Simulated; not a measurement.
Records of electronic-structure calculations.

**(NaCl)2(LiBr)1 [001] superlattice, started as rocksalt type: from the cell to its phonons**

The structure is tetragonal, space group I4/mmm (No. 139). Conventional cell: a = 3.915 Å, b = 3.915 Å, c = 16.707 Å, α = 90.00°, β = 90.00°, γ = 90.00°. Nearest to Br lie 4 Li at 2.77 Å and 2 Na at 2.85 Å. Nearest to Cl lie 1 Li at 2.71 Å and 5 Na at 2.77 to 2.80 Å. Nearest to Li lie 2 Cl at 2.71 Å and 4 Br at 2.77 Å. Na has 5 Cl at 2.77 to 2.80 Å and 1 Br at 2.85 Å nearest. Farther neighbours and most contacts between anions are not listed.

- method: DFT PBEsol, scalar-relativistic, plane waves, PAW
- program: unnamed code
- settings of one run: cutoff 420 eV, 8×8×8 k-mesh, fixed occupations
- cost: 1 run, 15 min in all on 4 threads of Arm Neoverse V2, shared host (the runs of this entry)
- notes: The structure was built from a prototype and need not be the compound’s stable phase. The program’s warnings: symmetry narrowed by fft grid. The starting cell was built on a prototype and not taken from a measurement, so the phase need not exist. With the macroscopic field of the longitudinal modes the top of the zone-centre spectrum lies at 290 cm⁻¹, against 193 cm⁻¹ without it. These are harmonic frequencies at zero temperature: anharmonic shifts, linewidths and thermal expansion are left out.
- space group (within 0.01 Å): I4/mmm
- volume per atom: 21.3 Å³
- gap on the k-mesh: 4.69 eV
- highest optical mode at the zone centre (no LO-TO term): 193 cm⁻¹
- top of the zone-centre spectrum with the field: 290 cm⁻¹
- lowest optical zone-centre mode: 62.5 cm⁻¹
- mean high-frequency dielectric constant: 2.85
- mean static dielectric constant: 13.1
- largest Born charge (third of the trace): 1.21 e
- imaginary modes at Γ (the only wavevector solved): none

The structure is stable against zone-centre distortions, since no mode there is imaginary; other wavevectors were not solved, so zone-boundary instabilities are untested. Without the field, the optical modes at Γ span 62 to 193 cm⁻¹.

[Hosts, paths, dates, database ids (printed as entryN), source tags and the programs' standing remarks are cut or masked in the printed files.]
